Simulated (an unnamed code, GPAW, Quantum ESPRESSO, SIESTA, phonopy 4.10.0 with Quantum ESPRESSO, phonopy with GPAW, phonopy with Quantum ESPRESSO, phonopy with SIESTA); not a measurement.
**CaAgCl3 (Pm-3m): frozen phonons in the unit cell**

Is this structure of CaAgCl3 (Pm-3m) stable at the zone centre, and do the programs agree?

Method: DFT PBE, scalar-relativistic, plane waves, SSSP efficiency pseudopotentials (first level), in Quantum ESPRESSO 7.5.

The structure was built from a prototype and need not be the compound's stable phase.

### Step 1. Set-up

Symmetry: Pm-3m, No. 221, cubic system. Conventional cell: a = 5.451 Å, b = 5.451 Å, c = 5.451 Å, α = 90.00°, β = 90.00°, γ = 90.00°. Ag has 12 Cl at 3.85 Å nearest. Nearest to Ca lie 6 Cl at 2.73 Å. Nearest to Cl lie 2 Ca at 2.73 Å. Farther neighbours and most contacts between anions are not listed.

### Step 2. A probe with smearing

A cheap run with smearing and empty bands tells whether the crystal has a gap, which sets the smearing width and the k meshes later on.

This step: DFT PBE, scalar-relativistic, plane waves, PAW; PAW set soft_1 (unnamed code).

Input file input.yaml:

```yaml
crystal:
  lattice:
    - [5.4514, 0.0, 0.0]
    - [0.0, 5.4514, 0.0]
    - [0.0, 0.0, 5.4514]
  atoms:
    - { symbol: Ag, position: [0.0, 0.0, 0.0] }
    - { symbol: Ca, position: [0.5, 0.5, 0.5] }
    - { symbol: Cl, position: [0.5, 0.5, 0.0] }
    - { symbol: Cl, position: [0.5, 0.0, 0.5] }
    - { symbol: Cl, position: [0.0, 0.5, 0.5] }
kpoints:
  mp_grid: { grid: [4, 4, 4] }
hamiltonian:
  xc: pbe
  pseudopotentials: { kind: paw, paw: { folder: soft_1 } }
scf:
  occupations: { method: gaussian, width: 0.1 }
output:
  forces: true
  stress: true
  eigenvalues: true
```

Run with:

```sh
$ dft run input.yaml --threads 4 --pin off --max-ram 9216MiB --backend cpu --events-out ev --progress --plain --runs-dir out
```

Numbers of over 12 decimals in the logs are rounded to 6 here.

The log of the run:

```text
Engine: dft, aarch64-unknown-linux-gnu
Pseudopotentials: kind: paw
Pseudopotential: Ag, paw, valence charge 19, recommended cutoff 420 eV (normal), soft_1/Ag.paw
Pseudopotential: Ca, paw, valence charge 10, recommended cutoff 420 eV (normal), soft_1/Ca.paw
Pseudopotential: Cl, paw, valence charge 7, recommended cutoff 420 eV (normal), soft_1/Cl.paw
Functional definition: PBE
  parameter kappa = 0.804
  parameter beta = 0.066725
  exchange = pbe_x(kappa = kappa, mu = beta*pi^2/3)
  correlation = pbe_c(beta = beta)
Crystal: 5 atoms, lattice volume = 162.003 Å³
Basis set: ecut = 420 eV, 3119 PW (Γ), exchange–correlation on 80×80×80 points (8 copies of the dense FFT grid, shifted against one another)
Bands: 30, of which v1, the nominal top of the filled ones, is band 25 counted from 1 (24 counted from 0)
Symmetry: 48 space group operations
Space group: Pm-3m (ITA 221), of the structure as read, at distance tolerance 5.5e-5 Å
[...]
Σ components = -12652.495443   (vs F -12652.495443, Δ=0.00e0)
--- Forces (eV/Å), atoms counted from 1 ---
  atom   1  Ag     0.00000000    -0.00000000    -0.00000000
  atom   2  Ca     0.00000000    -0.00000000    -0.00000000
  atom   3  Cl     0.00000000    -0.00000000    -0.00000000
  atom   4  Cl    -0.00000000    -0.00000000     0.00000000
  atom   5  Cl     0.00000000     0.00000000     0.00000000
  max |Σ_I F_I| component: 1.21e-28 eV/Å
--- Stress (GPa, compression-positive) ---
       -1.637515      -0.000000       0.000000
        0.000000      -1.637515       0.000000
       -0.000000       0.000000      -1.637515
  P = ⅓ Tr σ = -1.6375 GPa (-16.375 kbar)
--- Band table (eV; the first three rows and the last of 10) ---
  k-point 0: bands = [... 21 lower, 0.9373, 1.0863, 1.0863, 1.0863, 2.8587, 7.1687, 7.1687, 7.1687]
  k-point 1: bands = [... 21 lower, 0.8196, 0.9277, 1.0671, 1.0671, 3.3743, 7.1950, 7.5178, 7.5178]
  k-point 2: bands = [... 21 lower, 0.6083, 0.9186, 1.0921, 1.0921, 3.9312, 6.7695, 7.2221, 7.8497]
  k-point 9: bands = [... 21 lower, 0.0607, 1.4065, 1.4065, 1.4065, 3.3034, 8.7224, 8.7224, 8.7224]
[key lines of the parts left out:]
SCF converged after 9 iterations
Free energy (F): -12652.495443 eV
Fermi energy:    2.145863 eV
```

Wall time 1.2 s (4 threads of Arm Neoverse V1, shared host); peak memory 0.43 GiB; 4.2 s of CPU time.

Worked out from the results:

```yaml
pressure: -1.638 GPa
gap_on_the_k_mesh: 1.437 eV
volume_per_atom: 32.40 Å³
```

A gap of 1.4 eV opens on this mesh, so the crystal is taken as an insulator; the start stands at -1.6 GPa.

### Step 3. The level's own cell, Quantum ESPRESSO PBE

A level has its own equilibrium cell, which is sought here; levels that aren't relaxed below take the first one's cell. Plane waves with SSSP efficiency potentials: the basis doesn't move with the atoms and converges with the cutoff.

This step: DFT PBE, scalar-relativistic, plane waves, SSSP efficiency pseudopotentials (Quantum ESPRESSO 7.5).

Input file relax.py:

```python
import os
import numpy as np
from ase.io import read, write
from ase.calculators.espresso import Espresso, EspressoProfile
from ase.constraints import FixSymmetry
from ase.optimize import BFGS
from ase.filters import FrechetCellFilter

def calculator(label):
    return Espresso(profile=EspressoProfile(command='mpirun -n 4 pw.x -nk 4', pseudo_dir=os.path.abspath('pseudo')), directory=label,
                    pseudopotentials={'Ag': 'Ag.upf', 'Ca': 'Ca.upf', 'Cl': 'Cl.upf'}, kpts=(4, 4, 4),
                    input_data=dict(ecutwfc=61.0, ecutrho=488.0, occupations='smearing', smearing='gaussian', degauss=0.002, conv_thr=1e-10,
                                    mixing_beta=0.7, electron_maxstep=200, tprnfor=True, tstress=True, disk_io='none'))

atoms = read('POSCAR')
atoms.set_constraint(FixSymmetry(atoms, symprec=1e-3))
atoms.calc = calculator('relax')
opt = BFGS(FrechetCellFilter(atoms), trajectory='relax.traj')
if not opt.run(fmax=0.002, steps=80):
    raise RuntimeError('relaxation not converged')
print('cell', atoms.cell.cellpar().round(4), 'volume per atom', round(atoms.get_volume() / len(atoms), 4))
```

Input file POSCAR:

```
Ag Ca Cl
 1.0000000000000000
     5.4513999999999996    0.0000000000000000    0.0000000000000000
     0.0000000000000000    5.4513999999999996    0.0000000000000000
     0.0000000000000000    0.0000000000000000    5.4513999999999996
 Ag  Ca  Cl 
   1   1   3
Direct
  0.0000000000000000  0.0000000000000000  0.0000000000000000
  0.5000000000000000  0.5000000000000000  0.5000000000000000
  0.5000000000000000  0.5000000000000000  0.0000000000000000
  0.5000000000000000  0.0000000000000000  0.5000000000000000
  0.0000000000000000  0.5000000000000000  0.5000000000000000
```

Run with:

```sh
$ python relax.py
```

The log of the run:

```text
[clock times left out]
Step          Energy          fmax
BFGS:    0    -6294.117562        0.335984
BFGS:    1    -6294.122308        0.324339
BFGS:    2    -6294.182056        0.037370
BFGS:    3    -6294.182781        0.003644
BFGS:    4    -6294.182787        0.000028
cell [ 5.3158  5.3158  5.3158 90.     90.     90.    ] volume per atom 30.0433
```

Step by step:

```csv
step,energy less that of the first step (eV),volume (Å³)
1,0.0000,162.00
2,-0.0047,161.54
3,-0.0645,149.09
4,-0.0652,150.33
5,-0.0652,150.22
```

```csv
"conventional cell, symmetrised",before,after,change
a (Å),5.451,5.316,-2.5 %
b (Å),5.451,5.316,-2.5 %
c (Å),5.451,5.316,-2.5 %
volume (Å³/atom),32.40,30.04,-7.3 %
```

The relaxed structure:

```
Ag Ca Cl
1.0
     5.31585    0.00000    0.00000
     0.00000    5.31585    0.00000
     0.00000    0.00000    5.31585
Ag Ca Cl
1 1 3
Direct
  0.00000 0.00000 0.00000
  0.50000 0.50000 0.50000
  0.50000 0.50000 0.00000
  0.50000 0.00000 0.50000
  0.00000 0.50000 0.50000
```

Worked out from the results:

| Property | Result |
| --- | --- |
| volume per atom | 30.04 Å³ |

The cutoff is raised for this step, since the stress converges more slowly than the forces and a low one would shrink the cell.

### Step 4. Forces on displaced atoms, Quantum ESPRESSO PBE (own cell)

At the zone centre all cells move alike, so single atoms of the unit cell are moved, by 0.03 Å along the few directions that symmetry leaves unlike.

Input file forces.py:

```python
import os
import numpy as np
from ase.io import read, write
from ase.calculators.espresso import Espresso, EspressoProfile
from glob import glob

def calculator(label):
    return Espresso(profile=EspressoProfile(command='mpirun -n 4 pw.x -nk 4', pseudo_dir=os.path.abspath('pseudo')), directory=label,
                    pseudopotentials={'Ag': 'Ag.upf', 'Ca': 'Ca.upf', 'Cl': 'Cl.upf'}, kpts=(4, 4, 4),
                    input_data=dict(ecutwfc=45.0, ecutrho=360.0, occupations='smearing', smearing='gaussian', degauss=0.002, conv_thr=1e-10,
                                    mixing_beta=0.7, electron_maxstep=200, tprnfor=True, tstress=False, disk_io='none'))

forces = []
for name in sorted(glob('POSCAR-*')):
    atoms = read(name, format='vasp')
    atoms.calc = calculator(name.replace('POSCAR', 'disp'))
    forces.append(atoms.get_forces())
    print(name, 'energy', round(atoms.get_potential_energy(), 6), 'eV  largest force', round(float(abs(forces[-1]).max()), 5), 'eV/A', flush=True)
np.save('forces.npy', np.array(forces))
```

Input file POSCAR:

```
Ag Ca Cl
 1.0000000000000000
     5.3158477000000000    0.0000000000000000    0.0000000000000000
     0.0000000000000000    5.3158477000000000    0.0000000000000000
     0.0000000000000000    0.0000000000000000    5.3158477000000000
 Ag  Ca  Cl 
   1   1   3
Direct
  0.0000000000000000  0.0000000000000000  0.0000000000000000
  0.5000000000000000  0.5000000000000000  0.5000000000000000
  0.5000000000000000  0.5000000000000000  0.0000000000000000
  0.5000000000000000  0.0000000000000000  0.5000000000000000
  0.0000000000000000  0.5000000000000000  0.5000000000000000
```

Input file displace.py:

```python
import phonopy
from phonopy.interface.calculator import read_crystal_structure, write_supercells_with_displacements

cell, info = read_crystal_structure('POSCAR', interface_mode='vasp')
ph = phonopy.Phonopy(cell, supercell_matrix=[1, 1, 1], primitive_matrix='P')
ph.generate_displacements(distance=0.03)
write_supercells_with_displacements('vasp', ph.supercell, ph.supercells_with_displacements)
ph.save('phonopy_disp.yaml')
print(len(ph.supercells_with_displacements), 'displaced supercells of', len(ph.supercell), 'atoms')
```

Run with:

```sh
$ python displace.py
$ python forces.py
```

The log of the run:

```text
POSCAR-001 energy -6294.165062 eV  largest force 0.03448 eV/A
POSCAR-002 energy -6294.162165 eV  largest force 0.16437 eV/A
POSCAR-003 energy -6294.162985 eV  largest force 0.15302 eV/A
```

The largest force components lie between 0.034 and 0.16 eV/Å. The forces are taken at 45 Ry, well under the cutoff of the relaxation, so they carry a larger basis error.

### Step 5. Force constants by phonopy, Quantum ESPRESSO PBE (own cell)

Forces over shifts give the constants, symmetry fills in the rest, and the drift of the forces is removed so that the acoustic modes vanish at Γ.

Input file phonons.py:

```python
import numpy as np
import phonopy

ph = phonopy.load('phonopy_disp.yaml', produce_fc=False, is_nac=False)
f = np.load('forces.npy')
ph.forces = f - f.mean(axis=1, keepdims=True)
ph.produce_force_constants()
ph.symmetrize_force_constants()
ph.run_qpoints([[0, 0, 0]])
print('THz', np.round(ph.qpoints.frequencies[0], 3))
ph.set_irreps([0, 0, 0], degeneracy_tolerance=0.05)
ph.show_irreps()
```

Run with:

```sh
$ python phonons.py
```

The log of the run:

```text
THz [-2.41  -2.41  -2.41  -2.004 -2.004 -2.004 -0.     0.     0.     2.695
  2.695  2.695  8.844  8.844  8.844]

-------------------------------
  Irreducible representations
-------------------------------
q-point: [0. 0. 0.]
Point group: m-3m
Point group at q-point: m-3m

Original rotation matrices:

     1         2         3         4         5         6
 --------  --------  --------  --------  --------  --------
  1  0  0  -1  0  0   0 -1  0   0  1  0  -1  0  0   1  0  0
  0  1  0   0 -1  0   1  0  0  -1  0  0   0 -1  0   0  1  0
  0  0  1   0  0 -1   0  0  1   0  0 -1   0  0  1   0  0 -1

     7         8         9        10        11        12
 --------  --------  --------  --------  --------  --------
  0  1  0   0 -1  0   1  0  0  -1  0  0   0 -1  0   0  1  0
 -1  0  0   1  0  0   0 -1  0   0  1  0  -1  0  0   1  0  0
  0  0  1   0  0 -1   0  0 -1   0  0  1   0  0 -1   0  0  1

    13        14        15        16        17        18
 --------  --------  --------  --------  --------  --------
 -1  0  0   1  0  0   0  1  0   0 -1  0   0  0  1   0  0 -1
  0  1  0   0 -1  0   1  0  0  -1  0  0   1  0  0  -1  0  0
  0  0 -1   0  0  1   0  0 -1   0  0  1   0  1  0   0 -1  0

    19        20        21        22        23        24
 --------  --------  --------  --------  --------  --------
  0  0  1   0  0 -1   0  0  1   0  0 -1   0  0  1   0  0 -1
  0 -1  0   0  1  0  -1  0  0   1  0  0   0  1  0   0 -1  0
  1  0  0  -1  0  0   0 -1  0   0  1  0  -1  0  0   1  0  0

    25        26        27        28        29        30
 --------  --------  --------  --------  --------  --------
  0  0 -1   0  0  1   0  0 -1   0  0  1   0  0 -1   0  0  1
  1  0  0  -1  0  0   0 -1  0   0  1  0  -1  0  0   1  0  0
  0 -1  0   0  1  0  -1  0  0   1  0  0   0  1  0   0 -1  0

    31        32        33        34        35        36
 --------  --------  --------  --------  --------  --------
  0  0 -1   0  0  1   0  1  0   0 -1  0   1  0  0  -1  0  0
[...]
37        38        39        40        41        42
 --------  --------  --------  --------  --------  --------
[...]
43        44        45        46        47        48
 --------  --------  --------  --------  --------  --------
[...]
Transformation matrix:

 1.000  0.000  0.000
 0.000  1.000  0.000
 0.000  0.000  1.000

Rotation matrices after transformation matrix:

     E         i        C4        S4       C4^2       sgh
 --------  --------  --------  --------  --------  --------
[...]
C4        S4       C4^2       sgh       C2        sgd
 --------  --------  --------  --------  --------  --------
[...]
C4^2       sgh       C2        sgd       C3        S6
 --------  --------  --------  --------  --------  --------
[...]
C2        sgd       C3        S6        C4        S4
 --------  --------  --------  --------  --------  --------
[...]
C3        S6        C2        sgd       C3        S6
 --------  --------  --------  --------  --------  --------
[...]
C4        S4        C3        S6        C4        S4
 --------  --------  --------  --------  --------  --------
[...]
0  1  0   0 -1  0   0  0  1   0  0 -1   0  0  1   0  0 -1
  1  0  0  -1  0  0   1  0  0  -1  0  0   0 -1  0   0  1  0

    C3        S6        C2        sgd       C3        S6
 --------  --------  --------  --------  --------  --------
  0 -1  0   0  1  0  -1  0  0   1  0  0   0 -1  0   0  1  0
  0  0  1   0  0 -1   0  0  1   0  0 -1   0  0 -1   0  0  1
 -1  0  0   1  0  0   0  1  0   0 -1  0   1  0  0  -1  0  0

    C2        sgd       C3        S6        C4        S4
 --------  --------  --------  --------  --------  --------
 -1  0  0   1  0  0   0  1  0   0 -1  0   1  0  0  -1  0  0
  0  0 -1   0  0  1   0  0 -1   0  0  1   0  0 -1   0  0  1
  0 -1  0   0  1  0  -1  0  0   1  0  0   0  1  0   0 -1  0

Character table:

  1 (  -2.410): T1u
    ( 3,   0.0) ( 3, 180.0) ( 1,   0.0) ( 1, 180.0) ( 1, 180.0) ( 1,   0.0)
    ( 1,   0.0) ( 1, 180.0) ( 1, 180.0) ( 1,   0.0) ( 1, 180.0) ( 1,   0.0)
    ( 1, 180.0) ( 1,   0.0) ( 1, 180.0) ( 1,   0.0) ( 0,   0.0) ( 0,   0.0)
    ( 1, 180.0) ( 1,   0.0) ( 0,   0.0) ( 0,   0.0) ( 1,   0.0) ( 1, 180.0)
    ( 0,   0.0) ( 0,   0.0) ( 1, 180.0) ( 1,   0.0) ( 0,   0.0) ( 0,   0.0)
    ( 1,   0.0) ( 1, 180.0) ( 0,   0.0) ( 0,   0.0) ( 1,   0.0) ( 1, 180.0)
    ( 0,   0.0) ( 0,   0.0) ( 1, 180.0) ( 1,   0.0) ( 0,   0.0) ( 0,   0.0)
    ( 1, 180.0) ( 1,   0.0) ( 0,   0.0) ( 0,   0.0) ( 1,   0.0) ( 1, 180.0)

  4 (  -2.004): T2u
    ( 3,   0.0) ( 3, 180.0) ( 1, 180.0) ( 1,   0.0) ( 1, 180.0) ( 1,   0.0)
    ( 1, 180.0) ( 1,   0.0) ( 1, 180.0) ( 1,   0.0) ( 1,   0.0) ( 1, 180.0)
    ( 1, 180.0) ( 1,   0.0) ( 1,   0.0) ( 1, 180.0) ( 0,   0.0) ( 0,   0.0)
    ( 1,   0.0) ( 1, 180.0) ( 0,   0.0) ( 0,   0.0) ( 1, 180.0) ( 1,   0.0)
    ( 0,   0.0) ( 0,   0.0) ( 1,   0.0) ( 1, 180.0) ( 0,   0.0) ( 0,   0.0)
    ( 1, 180.0) ( 1,   0.0) ( 0,   0.0) ( 0,   0.0) ( 1, 180.0) ( 1,   0.0)
    ( 0,   0.0) ( 0,   0.0) ( 1,   0.0) ( 1, 180.0) ( 0,   0.0) ( 0,   0.0)
    ( 1,   0.0) ( 1, 180.0) ( 0,   0.0) ( 0,   0.0) ( 1, 180.0) ( 1,   0.0)

  7 (  -0.000): T1u
[...]
10 (   2.695): T1u
[...]
13 (   8.844): T1u
    ( 3,   0.0) ( 3, 180.0) ( 1,   0.0) ( 1, 180.0) ( 1, 180.0) ( 1,   0.0)
    ( 1,   0.0) ( 1, 180.0) ( 1, 180.0) ( 1,   0.0) ( 1, 180.0) ( 1,   0.0)
    ( 1, 180.0) ( 1,   0.0) ( 1, 180.0) ( 1,   0.0) ( 0,   0.0) ( 0,   0.0)
    ( 1, 180.0) ( 1,   0.0) ( 0,   0.0) ( 0,   0.0) ( 1,   0.0) ( 1, 180.0)
    ( 0,   0.0) ( 0,   0.0) ( 1, 180.0) ( 1,   0.0) ( 0,   0.0) ( 0,   0.0)
    ( 1,   0.0) ( 1, 180.0) ( 0,   0.0) ( 0,   0.0) ( 1,   0.0) ( 1, 180.0)
    ( 0,   0.0) ( 0,   0.0) ( 1, 180.0) ( 1,   0.0) ( 0,   0.0) ( 0,   0.0)
    ( 1, 180.0) ( 1,   0.0) ( 0,   0.0) ( 0,   0.0) ( 1,   0.0) ( 1, 180.0)
```

Numbers from this step:

| Property | Result |
| --- | --- |
| highest optical zone-centre mode (no LO-TO term) | 295 cm⁻¹ |
| lowest optical zone-centre mode | -80.39 cm⁻¹ |

No LO-TO term; unit eigenvectors of the mass-weighted matrix. The modes at Γ (shares of kinetic energy by element, %) (negative means imaginary):

```csv
mode,frequency (cm⁻¹),symmetry,Ag %,Ca %,Cl %
1,-80.4,T1u,52,2,46
2,-80.4,T1u,52,2,46
3,-80.4,T1u,52,2,46
4,-66.8,T2u,0,0,100
5,-66.8,T2u,0,0,100
6,-66.8,T2u,0,0,100
7,0.0,T1u,42,16,42
8,0.0,T1u,42,16,42
9,0.0,T1u,42,16,42
10,89.9,T1u,6,45,49
11,89.9,T1u,6,45,49
12,89.9,T1u,6,45,49
13,295.0,T1u,0,37,63
14,295.0,T1u,0,37,63
15,295.0,T1u,0,37,63
```

Displacements in mode 3 (-80.4 cm⁻¹), the largest set to 1:
```
Ag1  0.89 -0.11 -0.08
Ca2 -0.29  0.03  0.03
Cl3 -1.00  0.12  0.04
Cl4 -1.00  0.05  0.09
Cl5 -0.39  0.12  0.09
```

Displacements in mode 11 (89.9 cm⁻¹), the largest set to 1:
```
Ag1 -0.02 -0.04 -0.22
Ca2  0.07  0.19  1.00
Cl3 -0.04 -0.11  0.72
Cl4 -0.04  0.13 -0.60
Cl5  0.05 -0.11 -0.60
```

The lowest optical mode at Γ is imaginary, 80i cm⁻¹.

### Step 6. Forces on displaced atoms, GPAW PBE

Plane waves don't move with the atoms and converge with the cutoff; the PAW setups add fixed atomic parts.

This step: DFT PBE, scalar-relativistic, plane waves, GPAW PAW setups (GPAW 26.7.0).

Input file forces.py:

```python
import os
import numpy as np
from ase.io import read, write
from gpaw import GPAW, PW, FermiDirac
from glob import glob
from ase.parallel import parprint, world

def calculator(label):
    return GPAW(mode=PW(500), xc='PBE', kpts={'size': (4, 4, 4), 'gamma': True}, occupations=FermiDirac(0.01),
                convergence={'forces': 1e-4, 'density': 1e-7}, maxiter=200, txt=label + '.txt')

forces = []
for name in sorted(glob('POSCAR-*')):
    atoms = read(name, format='vasp')
    atoms.calc = calculator(name.replace('POSCAR', 'disp'))
    forces.append(atoms.get_forces())
    parprint(name, 'energy', round(atoms.get_potential_energy(), 6), 'eV  largest force', round(float(abs(forces[-1]).max()), 5), 'eV/A', flush=True)
if world.rank == 0:
    np.save('forces.npy', np.array(forces))
```

POSCAR is that of step 4.

displace.py is that of step 4.

Run with:

```sh
$ python displace.py
$ mpirun -n 4 gpaw python forces.py
```

The log of the run:

```text
POSCAR-001 energy -16.842131 eV  largest force 0.03442 eV/A
POSCAR-002 energy -16.839179 eV  largest force 0.16921 eV/A
POSCAR-003 energy -16.840024 eV  largest force 0.15637 eV/A
```

Hardware: 4 MPI ranks.

Worked out from the results:

```yaml
net_force_left_over_by_displaced_cell: 1.90e-4, 2.70e-4, 1.70e-4 eV/Å
```

The largest force components lie between 0.034 and 0.17 eV/Å.

(Part 1 of 2 ends here.)

[Host names and launcher messages were left out of these logs when they were recorded.]

[Logs are printed without paths, hosts, clocks, repeated set-up lines and the standing remarks that a program may print on its own settings, such as how far it seeks lower states.]

[Hosts, paths, dates, database ids (printed as entryN), source tags and the programs' standing remarks are cut or masked in the printed files.]
